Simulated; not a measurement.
**Al(111) / 5.0 Å / 5 layers Pd(111) / 4.5 Å / Al(111) under bias**

Does scattering inside the middle film matter for Al(111) / 5.0 Å / 5 layers Pd(111) / 4.5 Å / Al(111)?

Calculated with an electronic-structure code; plane-wave DFT, PBE, PAW files; density and current solved under bias between two reservoirs (Landauer), atoms on ideal sites; PAW set soft_1.

## Step 1: Starting point

The cell holds 27 atoms: 22 Al and 5 Pd. Its edges and angles: a = 2.862 Å, b = 2.862 Å, c = 78.537 Å, α = 90.0°, β = 90.0°, γ = 120.0°. It derives from Al and Pd. Regions: left lead, 11 atoms (11 Al); right lead, 11 atoms (11 Al); film, 5 atoms (5 Pd). Vacuum lies along c.

## Step 2: With a voltage probe of 25 meV

The density is solved on a 8×8 mesh with one point along the slab's normal, since vacuum closes the cell; the transmission takes a finer 14×14 mesh, because tunnelling weighs small parts of the zone. The current is taken at 300 K, and the energy step of 0.036 eV resolves that Fermi function; the density is filled with the wider smearing of 0.1 eV, which the coarser mesh needs. The outer part of each lead acts as a reservoir. The middle film gets a voltage probe: a level width of 0.025 eV and a Fermi level of its own, at which no net current enters it.

input.yaml

```yaml
crystal:
  lattice:
    - [2.862347037, 0.0, 0.0]
    - [-1.4311735185, 2.4788652485, 0.0]
    - [0.0, 0.0, 78.5367445709]
  atoms:
    - { symbol: Al, position: [0.0, 0.0, 0.0891302541] }
    - { symbol: Al, position: [0.3333333333, 0.6666666667, 0.1188882557] }
    - { symbol: Al, position: [0.6666666667, 0.3333333333, 0.1486462573] }
    - { symbol: Al, position: [0.0, 0.0, 0.1784042588] }
    - { symbol: Al, position: [0.3333333333, 0.6666666667, 0.2081622604] }
    - { symbol: Al, position: [0.6666666667, 0.3333333333, 0.237920262] }
    - { symbol: Al, position: [0.0, 0.0, 0.2676782636] }
    - { symbol: Al, position: [0.3333333333, 0.6666666667, 0.2974362652] }
    - { symbol: Al, position: [0.6666666667, 0.3333333333, 0.3271942668] }
    - { symbol: Al, position: [0.0, 0.0, 0.3569522683] }
    - { symbol: Al, position: [0.3333333333, 0.6666666667, 0.3867102699] }
    - { symbol: Pd, position: [0.6666666667, 0.3333333333, 0.4503747371] }
    - { symbol: Pd, position: [0.0, 0.0, 0.4767789802] }
    - { symbol: Pd, position: [0.3333333333, 0.6666666667, 0.5031832234] }
    - { symbol: Pd, position: [0.6666666667, 0.3333333333, 0.5295874665] }
    - { symbol: Pd, position: [0.0, 0.0, 0.5559917096] }
    - { symbol: Al, position: [0.0, 0.0, 0.6132897301] }
    - { symbol: Al, position: [0.3333333333, 0.6666666667, 0.6430477317] }
    - { symbol: Al, position: [0.6666666667, 0.3333333333, 0.6728057332] }
    - { symbol: Al, position: [0.0, 0.0, 0.7025637348] }
    - { symbol: Al, position: [0.3333333333, 0.6666666667, 0.7323217364] }
    - { symbol: Al, position: [0.6666666667, 0.3333333333, 0.762079738] }
    - { symbol: Al, position: [0.0, 0.0, 0.7918377396] }
    - { symbol: Al, position: [0.3333333333, 0.6666666667, 0.8215957412] }
    - { symbol: Al, position: [0.6666666667, 0.3333333333, 0.8513537427] }
    - { symbol: Al, position: [0.0, 0.0, 0.8811117443] }
    - { symbol: Al, position: [0.3333333333, 0.6666666667, 0.9108697459] }
kpoints:
  mp_grid: { grid: [8, 8, 1] }
hamiltonian:
  xc: pbe
  pseudopotentials: { kind: paw, paw: { folder: soft_1 } }
scf:
  occupations: { method: fermi_dirac, width: 0.1 }
  max_iter: 80
output:
  current_voltage:
    leads: [[4, 5], [20, 21]]
    bias: [0.5]
    kmesh: [14, 14]
    de: 0.036
    electrode_ends: [10, 16]
    voltage_probe: { sites: [11, 15], broadening: 0.025 }
  write_potential: true
  write_density: true
  volumetric_format: npy
```

Launch:

```sh
$ dft run input.yaml --threads 4 --pin off --max-ram 15360MiB --backend cpu --events-out ev --progress --plain --runs-dir out
```

Numbers of over 12 decimals in the logs are rounded to 6 here.

What it wrote:

```text
Engine: dft, aarch64-unknown-linux-gnu
Pseudopotentials: kind: paw
Pseudopotential: Al, paw, valence charge 3, recommended cutoff 420 eV (normal), soft_1/Al.paw
Pseudopotential: Pd, paw, valence charge 18, recommended cutoff 420 eV (normal), soft_1/Pd.paw
Functional definition: PBE
  parameter kappa = 0.804
  parameter beta = 0.066725
  exchange = pbe_x(kappa = kappa, mu = beta*pi^2/3)
  correlation = pbe_c(beta = beta)
Crystal: 27 atoms, lattice volume = 557.247 Å³
Basis set: ecut = 420 eV, 10919 PW (Γ)
Bands: 105, of which v1, the nominal top of the filled ones, is band 78 counted from 1 (77 counted from 0)
Symmetry: 6 space group operations
Space group: P3m1 (ITA 156), of the structure as read, at distance tolerance 8.2e-5 Å
k-points: 10 of 64 (time reversal used)
Non-local potential: Al, projectors of the file, l = 0: 2, l = 1: 2, l = 2: 1
Non-local potential: Pd, projectors of the file, l = 0: 2, l = 1: 2, l = 2: 2, l = 3: 1
PAW form: soft (Blöchl's): semilocal exchange-correlation on the pseudo side does not see the compensation charge
PAW one-centre angular grid: Al, 110 points (default); XC on 64 Gauss nodes
PAW one-centre angular grid: Pd, 590 points (default); XC on 64 Gauss nodes
Initial wavefunctions: pseudopotential atomic-orbital guess
Functional: x = pbe(κ = 0.804, μ = 0.219515), c = pbe(β = 0.066725)
SCF iter   1: F=—  HF=-46735.520929 eV  |F-HF|=—  |Δ(HF+E_count)|=         —  Δρ=2.27e-1  dr2=3.20e4  ethr=3.10e-3  ⟨swp⟩=13.9  Hψ=6830  notcnv=0  defer=9
preconditioner: auto → LDOS  [metal: Δε(μ)=0.001 eV  Ē_g=5.970 eV  σ=0.100 eV  W_gap=0.00  n_scr=54 (ndim 8)  ℏωp=16.9 eV  f_vac=0.145  D(μ)=21.99/eV (n_scr^D=192)  β→1.0]
SCF iter   2: F=—  HF=-46700.475933 eV  |F-HF|=—  |Δ(HF+E_count)|=    3.50e1  Δρ=1.14e-1  dr2=1.09e2  ethr=3.10e-3  ⟨swp⟩=8.2  Hψ=3749  notcnv=0  defer=33
SCF iter   3: F=—  HF=-46687.488485 eV  |F-HF|=—  |Δ(HF+E_count)|=    1.30e1  Δρ=2.05e-2  dr2=1.93e2  ethr=3.10e-3  ⟨swp⟩=8.2  Hψ=3730  notcnv=0  defer=68
SCF iter   4: F=—  HF=-46686.946546 eV  |F-HF|=—  |Δ(HF+E_count)|=   5.42e-1  Δρ=1.74e-2  dr2=9.27e0  ethr=3.10e-3  ⟨swp⟩=4.1  Hψ=2064  notcnv=0  defer=70
SCF iter   5: F=—  HF=-46686.937117 eV  |F-HF|=—  |Δ(HF+E_count)|=   9.43e-3  Δρ=5.77e-3  dr2=1.27e0  ethr=3.10e-3  ⟨swp⟩=2.6  Hψ=1344  notcnv=0  defer=68
SCF iter   6: F=—  HF=-46686.891226 eV  |F-HF|=—  |Δ(HF+E_count)|=   4.59e-2  Δρ=2.55e-3  dr2=2.44e-1  ethr=8.17e-4  ⟨swp⟩=3.5  Hψ=1622  notcnv=0  defer=72
SCF iter   7: F=—  HF=-46686.888474 eV  |F-HF|=—  |Δ(HF+E_count)|=   2.75e-3  Δρ=1.45e-3  dr2=4.05e-2  ethr=1.57e-4  ⟨swp⟩=1.8  Hψ=1079  notcnv=0  defer=72
SCF iter   8: F=—  HF=-46686.887419 eV  |F-HF|=—  |Δ(HF+E_count)|=   1.05e-3  Δρ=6.04e-4  dr2=5.66e-3  ethr=2.60e-5  ⟨swp⟩=2.1  Hψ=1378  notcnv=0  defer=73
SCF iter   9: F=—  HF=-46686.887127 eV  |F-HF|=—  |Δ(HF+E_count)|=   2.92e-4  Δρ=3.63e-4  dr2=2.45e-3  ethr=3.63e-6  ⟨swp⟩=2.1  Hψ=1317  notcnv=0  defer=73
SCF iter  10: F=—  HF=-46686.887040 eV  |F-HF|=—  |Δ(HF+E_count)|=   8.78e-5  Δρ=1.23e-4  dr2=2.55e-4  ethr=1.57e-6  ⟨swp⟩=1.6  Hψ=1079  notcnv=0  defer=73
SCF iter  11: F=—  HF=-46686.887037 eV  |F-HF|=—  |Δ(HF+E_count)|=   2.24e-6  Δρ=2.72e-5  dr2=2.65e-5  ethr=1.63e-7  ⟨swp⟩=2.1  Hψ=1441  notcnv=0  defer=73
SCF iter  12: F=—  HF=-46686.887219 eV  |F-HF|=—  |Δ(HF+E_count)|=   1.81e-4  Δρ=1.79e-5  dr2=3.24e-6  ethr=1.70e-8  ⟨swp⟩=2.3  Hψ=1523  notcnv=0  defer=73
SCF iter  13: F=—  HF=-46686.887218 eV  |F-HF|=—  |Δ(HF+E_count)|=   4.38e-7  Δρ=6.18e-6  dr2=3.52e-7  ethr=2.08e-9  ⟨swp⟩=2.4  Hψ=1470  notcnv=0  defer=73
SCF iter  14: F=—  HF=-46686.887218 eV  |F-HF|=—  |Δ(HF+E_count)|=   2.74e-8  Δρ=2.75e-6  dr2=1.10e-7  ethr=6.41e-11  ⟨swp⟩=41.1  Hψ=6044  notcnv=0
SCF iter  15: F=-46686.887218 eV  HF=-46686.887218 eV  |F-HF|=2.75e-8  |Δ(HF+E_count)|=   1.23e-8  Δρ=1.33e-6  dr2=2.99e-8  ethr=6.41e-11  ⟨swp⟩=11.0  Hψ=2184  notcnv=0
SCF 1 converged in 15 iterations: F = -46686.887218 eV  dr2 = 2.99e-8
  greatest PAW one-centre occupation: 0.999 electrons in one spin orbital (limit 2), on the Pd atom at site 12 (counted from 0), in its partial waves of l = 0
bias +0 V, iteration  1: dr2 2.74e-1 eV, mean Fermi level 6.8479 eV
bias +0 V, iteration  2: dr2 1.67e-2 eV, mean Fermi level 6.8487 eV
bias +0 V, iteration  3: dr2 8.70e-4 eV, mean Fermi level 6.8500 eV
bias +0 V, iteration  4: dr2 4.46e-5 eV, mean Fermi level 6.8499 eV
bias +0 V, iteration  5: dr2 1.65e-5 eV, mean Fermi level 6.8498 eV
bias +0 V, iteration  6: dr2 1.22e-6 eV, mean Fermi level 6.8498 eV
bias +0 V, iteration  7: dr2 1.06e-7 eV, mean Fermi level 6.8498 eV
bias +0 V, iteration  8: dr2 2.64e-8 eV, mean Fermi level 6.8498 eV
transmission: 120 of 1176 steps passed
transmission: 242 of 1176 steps passed
[...]
transmission: 1176 of 1176 steps passed
bias +0.5 V, iteration  1: dr2 1.80e2 eV, mean Fermi level 6.9193 eV
bias +0.5 V, iteration  2: dr2 1.05e1 eV, mean Fermi level 6.8854 eV
bias +0.5 V, iteration  3: dr2 3.72e-2 eV, mean Fermi level 6.8668 eV
bias +0.5 V, iteration  4: dr2 2.49e-3 eV, mean Fermi level 6.8695 eV
bias +0.5 V, iteration  5: dr2 8.37e-5 eV, mean Fermi level 6.8696 eV
bias +0.5 V, iteration  6: dr2 1.30e-5 eV, mean Fermi level 6.8699 eV
bias +0.5 V, iteration  7: dr2 3.85e-6 eV, mean Fermi level 6.8699 eV
bias +0.5 V, iteration  8: dr2 2.77e-7 eV, mean Fermi level 6.8699 eV
bias +0.5 V, iteration  9: dr2 8.99e-8 eV, mean Fermi level 6.8699 eV
transmission: 120 of 1176 steps passed
transmission: 242 of 1176 steps passed
[...]
transmission: 1176 of 1176 steps passed
bias +0.5 V, iteration  1: dr2 1.95e0 eV, mean Fermi level 6.8866 eV
bias +0.5 V, iteration  2: dr2 2.86e-2 eV, mean Fermi level 6.8751 eV
bias +0.5 V, iteration  3: dr2 2.40e-3 eV, mean Fermi level 6.8749 eV
bias +0.5 V, iteration  4: dr2 1.08e-4 eV, mean Fermi level 6.8745 eV
bias +0.5 V, iteration  5: dr2 4.19e-6 eV, mean Fermi level 6.8744 eV
bias +0.5 V, iteration  6: dr2 3.16e-7 eV, mean Fermi level 6.8745 eV
bias +0.5 V, iteration  7: dr2 3.12e-7 eV, mean Fermi level 6.8745 eV
bias +0.5 V, iteration  8: dr2 1.70e-8 eV, mean Fermi level 6.8745 eV
transmission: 120 of 1176 steps passed
transmission: 242 of 1176 steps passed
[...]
transmission: 1176 of 1176 steps passed
bias +0.5 V, iteration  1: dr2 4.62e-1 eV, mean Fermi level 6.8664 eV
bias +0.5 V, iteration  2: dr2 8.30e-3 eV, mean Fermi level 6.8718 eV
bias +0.5 V, iteration  3: dr2 7.38e-4 eV, mean Fermi level 6.8720 eV
bias +0.5 V, iteration  4: dr2 3.97e-5 eV, mean Fermi level 6.8722 eV
bias +0.5 V, iteration  5: dr2 1.10e-6 eV, mean Fermi level 6.8723 eV
bias +0.5 V, iteration  6: dr2 1.41e-7 eV, mean Fermi level 6.8722 eV
bias +0.5 V, iteration  7: dr2 4.67e-8 eV, mean Fermi level 6.8722 eV
transmission: 120 of 1176 steps passed
transmission: 242 of 1176 steps passed
[...]
transmission: 1176 of 1176 steps passed
WARN: The output density's exchange-correlation potential varies sharply where the density is thin. Do not read a vacuum level from v_tot or v_xc, or from such a field of the output density. On a cell that repeats whose density bears no net charge and no dipole along the vacuum's axis use v_es (v_loc + v_h of the components); under efield.dipole_correction with no amplitude use v_es + v_field, which holds any externa [...]
SCF converged after 15 iterations
Free energy (F): -46686.887218 eV
Harris-Foulkes:  -46686.887218 eV  (|F-HF|=2.75e-8)
Internal energy: -46686.259522 eV  (E = F + TS)
E sigma→0 (E₀):  -46686.573370 eV
Entropy (-TS):   -0.627696 eV (-23.248 meV/atom)
Fermi energy:    6.838534 eV
--- Per-component energies (eV) ---
  E_band       = -1665.871825
  E_kinetic    = 2730.254176
  E_local      = -859927.025997  (includes V_loc(G=0)·N_el)
  E_nonlocal   = 2074.951873
  E_hartree    = 428588.071296
  E_xc         = -1514.859496
  E_vxc        = -1508.280123  (∫ρ·V_xc dr)
  E_paw        = -29382.107564  (= ΣΔE_a)
  E_vpaw       = -2211.928874  (= ΣTr[D̂ρ^β])
  E_aug_tail   = 0.001110  (compensation charges beyond the density's cutoff)
  E_ewald      = 410744.455080
  E_smearing   = -0.627696  (= −TS)
  E_closure    = -0.000000  (closes the sum)
  Σ components = -46686.887218   (vs F -46686.887218, Δ=0.00e0)
--- Band table (eV; the first three rows and the last of 10) ---
  k-point 0: bands = [... 74 lower, 6.4639, 6.5110, 6.6043, 6.9246, 6.9246, 7.5253, 7.8154, 8.1469, ... 23 higher]
  k-point 1: bands = [... 74 lower, 6.4942, 6.8236, 6.9109, 6.9599, 7.3081, 8.1093, 8.2268, 8.8618, ... 23 higher]
  k-point 2: bands = [... 74 lower, 6.9352, 7.0399, 7.7630, 7.8040, 8.4944, 8.6387, 8.7576, 9.0626, ... 23 higher]
  k-point 9: bands = [... 74 lower, 6.0233, 6.0548, 6.2183, 6.2201, 6.3101, 6.3107, 6.3608, 6.3856, ... 23 higher]
--- Current–voltage curve ---
  leads      : [4, 5] from 7.00 to 30.37 and [20, 21] from 48.17 to 71.54 Å, reservoirs outside 21.87 and 56.66
  electrodes : end at 30.37 and 48.17 Å
  density    : 147 bands, filled at a thermal energy of 1.000e-1 eV; current at 300 K
  bias (V)   current (A)   every other point   every other energy   edges, levels   drop (V)   electrons moved   misfit (meV)   iterations
        +0      0.0000e0            0.0000e0             0.0000e0        0.0000e0     +0.000            0.00e0           12.5   8
      +0.5     1.7553e-6           1.8095e-6            1.7444e-6      5.5310e-11     +0.486           6.40e-3           13.6   24
  At 0 V the conductance is 3.1837e-6 S, 4.4871e13 S/m².
```

Run time: 5.2 min. Hardware: 4 threads of Arm Neoverse V1, shared host; peak memory 2.2 GiB.

In the SCF lines HF is the Harris–Foulkes energy and dr2 the Hartree energy of the density residual, in eV; the loop may stop once dr2 is under the threshold and the program's other checks hold. Hψ counts applications of the Hamiltonian.

Numbers from this step:

* free energy: -46686.8872 eV
* energy at zero smearing: -46686.5734 eV
* Fermi energy: 6.839 eV
* conductance at 0 V: 4.49e13 S/m²
* conductance at 0 V per cell: 0.04109 G₀
* current at 0.5 V: 1.76e-6 A
* voltage drop at 0.5 V: 0.4856 V
* cell area: 7.095 Å²
* I/V at the lowest positive bias, per cell: 0.04531 G₀

Cell area 7.095 Å². Table of current through one cell, I by bias:

| bias (V) | current through one cell, I (μA) |
| --- | --- |
| 0.000 | 0 |
| 0.500 | 1.76 |

Curves for up to five of the biases; the window between the two Fermi levels is ±V/2. Table of transmission per spin, zone mean by energy, zero at the mean Fermi level; read off at these points:

| energy (eV) | 0 V | 0.5 V |
| --- | --- | --- |
| -0.540 | - | 0.0149 |
| -0.504 | - | 0.0121 |
| -0.432 | - | 0.0123 |
| -0.396 | - | 0.0173 |
| -0.324 | - | 0.0339 |
| -0.288 | 0.0147 | 0.0273 |
| -0.216 | 0.0327 | 0.0226 |
| -0.180 | 0.0344 | 0.0237 |
| -0.144 | 0.0272 | 0.0221 |
| -0.072 | 0.0249 | 0.0194 |
| -0.036 | 0.0251 | 0.0178 |
| 0.000 | 0.0223 | 0.0179 |
| 0.036 | 0.0199 | 0.0209 |
| 0.072 | 0.0200 | 0.0284 |
| 0.144 | 0.0205 | 0.0442 |
| 0.180 | 0.0247 | 0.0405 |
| 0.216 | 0.0350 | 0.0386 |
| 0.288 | 0.0462 | 0.0363 |
| 0.324 | - | 0.0358 |
| 0.396 | - | 0.0349 |
| 0.432 | - | 0.0350 |
| 0.504 | - | 0.0315 |
| 0.540 | - | 0.0285 |

The open channels of the leads at 0 V, zone mean by energy, zero at the Fermi level:

| energy (eV) | channels left | channels right |
| --- | --- | --- |
| -0.288 | 1.20 | 1.20 |
| -0.252 | 1.26 | 1.26 |
| -0.216 | 1.26 | 1.26 |
| -0.180 | 1.26 | 1.26 |
| -0.144 | 1.29 | 1.29 |
| -0.108 | 1.35 | 1.35 |
| -0.072 | 1.35 | 1.35 |
| -0.036 | 1.44 | 1.44 |
| 0.000 | 1.38 | 1.38 |
| 0.036 | 1.38 | 1.38 |
| 0.072 | 1.38 | 1.38 |
| 0.108 | 1.32 | 1.32 |
| 0.144 | 1.35 | 1.35 |
| 0.180 | 1.41 | 1.41 |
| 0.216 | 1.38 | 1.38 |
| 0.252 | 1.44 | 1.44 |
| 0.288 | 1.44 | 1.44 |

The Hartree potential energy less that at 0 V, planar mean, 0.5 V by z:

z (Å), Hartree potential energy less that at 0 V, planar mean, 0.5 V (eV) and a bar from the least value:
```
        0      0.009 ##############
        5      0.249 #############################
       10      0.272 ##############################
       15      0.269 ##############################
       20      0.267 ##############################
       25      0.267 ##############################
       30      0.266 ##############################
       35     -0.114 #######
       40     -0.112 #######
       45     -0.111 #######
       50     -0.220 #
       55     -0.219 #
       60     -0.218 #
       65     -0.230 
       70     -0.224 
       75     -0.163 ####
```

The biased cycles converged, and the potential of a lead differs from one period to the next by at most 14 meV, within some hundredths of an eV as wanted.

By hand: at 0.5 V the transmission averages 0.0274 per spin between −V/2 and V/2, so I ≈ G0 T V = 7.748×10⁻⁵ S × 0.0274 × 0.5 V = 1.1e-6 A, against 1.8e-6 A from the program's sum. The listed transmission is the coherent part alone; the rest of the current passes by way of the voltage probe.

(Part 1 of 2 ends here.)

[Logs are printed without paths, hosts, clocks, repeated set-up lines and the standing remarks that a program may print on its own settings, such as how far it seeks lower states.]

[Hosts, paths, dates, database ids (printed as entryN), source tags and the programs' standing remarks are cut or masked in the printed files.]
